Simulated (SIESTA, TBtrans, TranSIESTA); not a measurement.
# 5 layers of Rh in Fe(100), on the host's in-plane sites: electron transport, part 2 of 4

How much does the conductance of 5 layers of Rh in Fe(100), on the host's in-plane sites change when one lead's moments are turned? The current runs along the third cell vector; the first and last atoms are layers of the leads.

SIESTA 5.4.2, TranSIESTA 5.4.2 and TBtrans 5.4.2; PBE, numerical atomic orbitals (SZP), PseudoDojo norm-conserving files converted to PSML; Green functions with half-infinite leads (the session's first sound run).

So far. Step 2 (Bulk run of the lead): SIESTA lists orbital radii in bohr. The longest on the lead's atoms, 6.58 bohr, is 3.48 Å, so two such orbitals overlap up to 6.96 Å; the nearest atoms of layers two apart are 10.11 Å apart. The projectors of the pseudopotentials let the Hamiltonian reach a little farther than the overlap.

## 3. The junction at zero bias, case parallel

This step: PBE, numerical atomic orbitals (SZP), PseudoDojo norm-conserving files converted to PSML; open system by non-equilibrium Green functions (TranSIESTA 5.4.2).

The scattering region is made self-consistent with the leads attached; the density comes from a contour in the complex plane, and the charge is free to flow in or out.

Contents of DEV.fdf:

```
SystemLabel DEV
NumberOfAtoms 22
NumberOfSpecies 2
%block ChemicalSpeciesLabel
  1 26 Fe
  2 45 Rh
%endblock ChemicalSpeciesLabel
LatticeConstant 1.0 Ang
%block LatticeVectors
  2.830000 0.000000 0.000000
  0.000000 2.830000 0.000000
  0.000000 0.000000 32.823665
%endblock LatticeVectors
AtomicCoordinatesFormat Ang
%block AtomicCoordinatesAndAtomicSpecies
  0.000000 0.000000 0.707500 1
  1.415000 1.415000 2.122500 1
  0.000000 0.000000 3.537500 1
  1.415000 1.415000 4.952500 1
  0.000000 0.000000 6.367500 1
  1.415000 1.415000 7.782500 1
  0.000000 0.000000 9.197500 1
  1.415000 1.415000 10.612500 1
  0.000000 0.000000 12.196866 2
  1.415000 1.415000 13.950599 2
  0.000000 0.000000 15.704332 2
  1.415000 1.415000 17.458065 2
  0.000000 0.000000 19.211798 2
  1.415000 1.415000 20.796165 1
  0.000000 0.000000 22.211165 1
  1.415000 1.415000 23.626165 1
  0.000000 0.000000 25.041165 1
  1.415000 1.415000 26.456165 1
  0.000000 0.000000 27.871165 1
  1.415000 1.415000 29.286165 1
  0.000000 0.000000 30.701165 1
  1.415000 1.415000 32.116165 1
%endblock AtomicCoordinatesAndAtomicSpecies
%block DM.InitSpin
  1 2.50
  2 2.50
  3 2.50
  4 2.50
  5 2.50
  6 2.50
  7 2.50
  8 2.50
  14 2.50
  15 2.50
  16 2.50
  17 2.50
  18 2.50
  19 2.50
  20 2.50
  21 2.50
  22 2.50
%endblock DM.InitSpin
XC.Functional GGA
XC.Authors PBE
PAO.BasisSize SZP
PAO.EnergyShift 0.01 Ry
PAO.SplitNorm 0.15
Mesh.Cutoff 300 Ry
ElectronicTemperature 300 K
Spin polarized
MaxSCFIterations 200
SCF.MustConverge true
SCF.DM.Tolerance 0.002
SCF.H.Tolerance 0.03 eV
TS.SCF.DM.Tolerance 0.0001
TS.SCF.H.Tolerance 2.205e-04 Ry
SCF.Mixer.Method Pulay
SCF.Mixer.Weight 0.05
SCF.Mixer.History 10
WriteMullikenPop 1
%block kgrid.MonkhorstPack
  10 0 0 0.0
  0 10 0 0.0
  0 0 2 0.0
%endblock kgrid.MonkhorstPack
%block TS.Elecs
  Left
  Right
%endblock TS.Elecs
%block TS.Elec.Left
  HS ELEC.TSHS
  DM-init bulk
  chemical-potential Left
  semi-inf-direction -A3
  electrode-position 1
  bulk true
  Eta 0.0001 eV
  Out-of-core true
  tbt.Out-of-core false
%endblock TS.Elec.Left
%block TS.Elec.Right
  HS ELEC.TSHS
  DM-init bulk
  chemical-potential Right
  semi-inf-direction +A3
  electrode-position end -1
  bulk true
  Eta 0.0001 eV
  Out-of-core true
  tbt.Out-of-core false
%endblock TS.Elec.Right
%block TS.ChemPots
  Left
  Right
%endblock TS.ChemPots
%block TS.ChemPot.Left
  mu V/2
  contour.eq
    begin
      C-Left
      T-Left
    end
%endblock TS.ChemPot.Left
%block TS.Contour.C-Left
  part circle
  from -110.0 eV + V/2 to -10 kT + V/2
  points 40
  method g-legendre
%endblock TS.Contour.C-Left
%block TS.Contour.T-Left
  part tail
  from prev to inf
  points 10
  method g-fermi
%endblock TS.Contour.T-Left
%block TS.ChemPot.Right
  mu -V/2
  contour.eq
    begin
      C-Right
      T-Right
    end
%endblock TS.ChemPot.Right
%block TS.Contour.C-Right
  part circle
  from -110.0 eV - V/2 to -10 kT - V/2
  points 40
  method g-legendre
%endblock TS.Contour.C-Right
%block TS.Contour.T-Right
  part tail
  from prev to inf
  points 10
  method g-fermi
%endblock TS.Contour.T-Right
TS.Elecs.Neglect.Principal true
TS.Contours.Eq.Pole 2.5 eV
%block TS.Contours.nEq
  neq
%endblock TS.Contours.nEq
%block TS.Contour.nEq.neq
  part line
  from -|V|/2 - 5 kT to |V|/2 + 5 kT
  delta 0.02 eV
  method mid-rule
%endblock TS.Contour.nEq.neq
Diag.ParallelOverK true
SaveElectrostaticPotential true
DM.UseSaveDM true
SolutionMethod transiesta
TS.Voltage 0 eV
TS.SCF.dQ.Converge false
TS.Contours.nEq.Eta 0.005 eV
```

Started as:

```sh
$ OMP_NUM_THREADS=1 mpirun -n 4 siesta DEV.fdf > parallel.scf0.out
```

The program printed:

```text
[set-up: chosen lines alone; mixer, timer, moment and ruler lines and repeats of a warning are left out throughout]
                           *  WELCOME TO SIESTA  *
reinit: Reading from file DEV.fdf
reinit: System Label: DEV
Semicore shell(s) with  8 electrons included in the valence for Fe
Semicore shell(s) with  8 electrons included in the valence for Rh
# WARNING: This information might be incomplete!
siesta: System type = bulk
initatomlists: Number of atoms, orbitals, and projectors:     22   286   396
redata: Spin configuration                          = collinear
redata: Mesh Cutoff                                 =   300.0000 Ry
redata: Max. number of SCF Iter                     =      200
Total number of electrons:   357.000000
siesta: k-grid: Number of k-points = 116
Electrode: Left has very few k-points in the semi-infinite direction, at least 20 is recommended.
ts: Voltage                                         =    0.0000 Volts
ts: Electronic temperature                          =  300.000000 K
ts: Solution method                                 =    BTD
ts:           >> Electrodes <<
ts: >> Left
ts:   Semi-infinite direction for electrode         = negative wrt. E3
ts:   Chemical shift                                =    0.000000 eV
ts:   Electronic temperature                        =  300.000000 K
ts:   Bulk H, S in electrode region                 =    T
ts: >> Right
ts:   Semi-infinite direction for electrode         = positive wrt. E3
ts:   Chemical shift                                =    0.000000 eV
ts:   Electronic temperature                        =  300.000000 K
ts:   Bulk H, S in electrode region                 =    T
ts:            >> Residual contour <<
ts:    Number of poles                              =   16
ts:          >> Equilibrium contour <<
 Left principal cell is perfect!
 Right principal cell is perfect!
Attempting to read DM, EDM from TSDE file... Failed...
Attempting to read DM from file... Failed...
transiesta: Initialization run using siesta
InitMesh: MESH = 30 x 30 x 360 = 324000
InitMesh: Mesh cutoff (required, used) =   300.000   310.579 Ry
[...]
iscf     Eharris(eV)        E_KS(eV)     FreeEng(eV)     dDmax    Ef(eV) dHmax(eV)
   scf:    1   -70535.570563   -72809.644187   -72809.682966  0.910301 -1.650531557.241172
   scf:    2   276333.643225    36587.797579    36587.751746  4.287006 -8.491732**********
   scf:    3   -82541.537611   -67855.103821   -67855.151955  4.222076 -1.135457839.545191
   scf:    4   -75020.228419   -73483.347093   -73483.399359  0.651474 -2.600823264.725917
   scf:    5   -73806.134391   -73714.751646   -73714.802428  0.188421 -2.578316218.590690
   scf:    6   -73783.158969   -73750.357597   -73750.406282  0.013242 -2.568398193.782395
   scf:    7   -73817.318160   -73785.059897   -73785.107576  0.012405 -2.559938166.972834
   scf:    8   -73782.588543   -73882.076514   -73882.125452  0.111863 -2.757910 76.550422
   scf:    9   -71835.642327   -73274.782209   -73274.843692  0.257366 -4.291889427.083712
   scf:   10   -73947.733437   -73655.032540   -73655.088294  0.079644 -4.376173269.280659
   scf:   11   -73739.049729   -73891.540460   -73891.588967  0.175206 -4.329719 66.687646
   scf:   12   -73910.419291   -73902.752664   -73902.801823  0.017137 -4.370911 34.728515
[... 112 further cycles ...]
ts-scf:   84   -90522.557975   -90522.556398   -90522.556398  0.000211 -4.350571  0.005221
ts-q:         D        E1        C1        E2        C2         dQ    Qup-Qdn
ts-q:   164.644    95.568     0.406    95.568     0.381 -0.175E-02  0.396E+02
ts-scf:   85   -90522.550481   -90522.553484   -90522.553484  0.000201 -4.350571  0.009701
ts-q:   164.644    95.568     0.406    95.568     0.381 -0.157E-02  0.396E+02
ts-scf:   86   -90522.560059   -90522.556727   -90522.556727  0.000055 -4.350571  0.011133
ts-q:   164.644    95.568     0.406    95.568     0.380 -0.162E-02  0.396E+02
ts-scf:   87   -90522.556641   -90522.556696   -90522.556696  0.000142 -4.350571  0.005427
ts-q:   164.645    95.568     0.406    95.568     0.380 -0.164E-02  0.397E+02
ts-scf:   88   -90522.556338   -90522.556522   -90522.556522  0.000096 -4.350571  0.005637
ts-q:   164.644    95.568     0.406    95.568     0.380 -0.164E-02  0.396E+02
ts-scf:   89   -90522.556093   -90522.556308   -90522.556308  0.000062 -4.350571  0.005736
ts-q:   164.644    95.568     0.406    95.568     0.380 -0.158E-02  0.396E+02
ts-scf:   90   -90522.557480   -90522.556879   -90522.556879  0.000180 -4.350571  0.005047
ts-q:   164.644    95.568     0.407    95.568     0.380 -0.157E-02  0.396E+02
ts-scf:   91   -90522.557551   -90522.557211   -90522.557211  0.000076 -4.350571  0.004883
ts-q:   164.646    95.568     0.406    95.568     0.379 -0.156E-02  0.397E+02
ts-scf:   92   -90522.558640   -90522.557921   -90522.557921  0.000446 -4.350571  0.003870
ts-q:   164.646    95.568     0.406    95.568     0.379 -0.156E-02  0.397E+02
ts-scf:   93   -90522.558584   -90522.558252   -90522.558252  0.000105 -4.350571  0.004141
ts-q:   164.647    95.568     0.406    95.568     0.378 -0.156E-02  0.397E+02
ts-scf:   94   -90522.560502   -90522.559376   -90522.559376  0.000337 -4.350571  0.002760
ts-q:   164.647    95.568     0.406    95.568     0.378 -0.154E-02  0.397E+02
ts-scf:   95   -90522.561015   -90522.560190   -90522.560190  0.000092 -4.350571  0.002852
SCF Convergence by DM+H criterion
max |DM_out - DM_in|         :     0.0000919096
max |H_out - H_in|      (eV) :     0.0028518001
     Q(TS) - Q(dev)          :    -0.0015440499
SCF cycle converged after 95 iterations
[...]
siesta: E_KS(eV) =           -73907.9506
[...]
Max    1.000613    constrained
[...]
Max    1.000613    constrained
[...]
transiesta: Charge distribution, target =    357.00000
Total charge                  [Q]  :    198.32969    158.66877    356.99846
Device                        [D]  :     89.06732     75.57995
Left                          [E1] :    54.21633     41.35127
Left                 / device [C1] :     0.30161      0.10409
Right                         [E2] :    54.21633     41.35127
Right                / device [C2] :     0.31277      0.06511
Other                         [O]  :      0.21532      0.21708
Excess charge                [dQ]  : -1.54405E-03
[...]
siesta: Final energy (eV):
siesta:  Band Struct. =  -12522.556616
siesta:       Kinetic =   32124.669701
siesta:       Hartree =   20042.569478
siesta:         Edftu =       0.000000
siesta:       Eso     =       0.000000
siesta:    Ext. field =       0.000000
siesta:         Exch. =  -10224.656844
siesta:         Corr. =    -600.383304
siesta:     Bulk bias =       0.000000
siesta:   Exch.-corr. =  -10825.040147
siesta:  Ion-electron =  -74307.422494
siesta:       Ion-ion =  -40942.727113
siesta:       Ekinion =       0.000000
siesta: D3 dispersion =       0.000000
siesta:         Total =  -73907.950575
ts:         E-dN  =       0.000000
ts:     Band Stru =   -5575.738950
ts:       Kinetic =   13190.767280
ts:      Ion-elec =  -71988.129688
ts:         Total =  -90522.560190
siesta:         Fermi =      -4.350571
siesta: Atomic forces (eV/Ang):
siesta:      1   -0.000000   -0.000000   -0.021700
siesta:      2    0.000000   -0.000000    0.019874
siesta:      3   -0.000000   -0.000000   -0.014842
siesta:      4   -0.000000    0.000000    0.033954
siesta:      5    0.000000    0.000000   -0.118152
siesta:      6   -0.000000    0.000000    0.139759
siesta:      7    0.000000    0.000000   -0.271985
siesta:      8    0.000000    0.000000   -0.031731
siesta:      9   -0.000000   -0.000000   -1.000613
siesta:     10    0.000000    0.000000    0.290145
siesta:     11   -0.000000   -0.000000    0.012788
siesta:     12    0.000000    0.000000   -0.293696
siesta:     13   -0.000000   -0.000000    0.979080
siesta:     14    0.000000    0.000000   -0.083414
siesta:     15    0.000000    0.000000    0.101428
siesta:     16   -0.000000    0.000000    0.004300
siesta:     17   -0.000000   -0.000000    0.179800
siesta:     18    0.000000    0.000000    0.050596
siesta:     19   -0.000000    0.000000   -0.026624
siesta:     20   -0.000000   -0.000000    0.028363
siesta:     21   -0.000000   -0.000000   -0.019253
siesta:     22    0.000000   -0.000000    0.022322
siesta: ----------------------------------------
siesta:    Tot   -0.000000   -0.000000   -0.019600
[...]
WARNING: BASIS_ENTHALPY and BASIS_HARRIS_ENTHALPY files are deprecated. They will be removed in future releases.
[...]
Mulliken Atomic Populations:
Atom #   charge [q] valence [e]      Sz [e]  Species
     1     0.000000   16.000000    2.143884  Fe
     2     0.000000   16.000000    2.143884  Fe
     3    -0.000015   16.000015    2.143853  Fe
     4    -0.000310   16.000310    2.143165  Fe
     5    -0.000922   16.000922    2.167234  Fe
     6     0.014596   15.985404    2.220922  Fe
     7    -0.056151   16.056151    2.538361  Fe
     8     0.283267   15.716733    2.887114  Fe
     9    -0.268025   17.268025    0.360966  Rh
    10     0.027844   16.972156   -0.025809  Rh
    11     0.000745   16.999255   -0.053313  Rh
    12     0.027937   16.972063   -0.023189  Rh
    13    -0.267224   17.267224    0.357502  Rh
    14     0.286007   15.713993    2.879020  Fe
    15    -0.030190   16.030190    2.356121  Fe
    16    -0.043270   16.043270    2.433189  Fe
    17     0.027317   15.972683    2.238590  Fe
    18    -0.000029   16.000029    2.174280  Fe
    19    -0.000045   16.000045    2.143493  Fe
    20     0.000012   15.999988    2.143880  Fe
    21    -0.000000   16.000000    2.143884  Fe
    22    -0.000000   16.000000    2.143884  Fe
-------------------------------------------
 Total     0.001544               39.660914
[...]
Job completed
Job completed
```

It took 22 min on 4 MPI ranks of Arm Neoverse V1, shared host; peak memory 1 GiB.

This step gave:

- orbitals: 286
- excess charge of the open region: -0.00154 e

Mulliken moment by atom:

```csv
atom,Mulliken moment (μB)
Fe1,2.14
Fe2,2.14
Fe3,2.14
Fe4,2.14
Fe5,2.17
Fe6,2.22
Fe7,2.54
Fe8,2.89
Rh9,0.36
Rh10,-0.03
Rh11,-0.05
Rh12,-0.02
Rh13,0.36
Fe14,2.88
Fe15,2.36
Fe16,2.43
Fe17,2.24
Fe18,2.17
Fe19,2.14
Fe20,2.14
Fe21,2.14
Fe22,2.14
```

The open region is not held to a fixed charge; it ends 0.0015 electron under neutrality, which is small. The largest force on an atom between the electrode layers and over 3 Å from them is 1.0 eV/Å, so this geometry lies well off its minimum at this level.

[end of part 2 of 4]

[Logs are printed without paths, hosts, clocks, repeated set-up lines and the standing remarks that a program may print on its own settings, such as how far it seeks lower states.]

[Hosts, paths, dates, database ids (printed as entryN), source tags and the programs' standing remarks are cut or masked in the printed files.]

[The hand estimate by Mott's formula is printed only where it lies within 25 % of the full integral.]
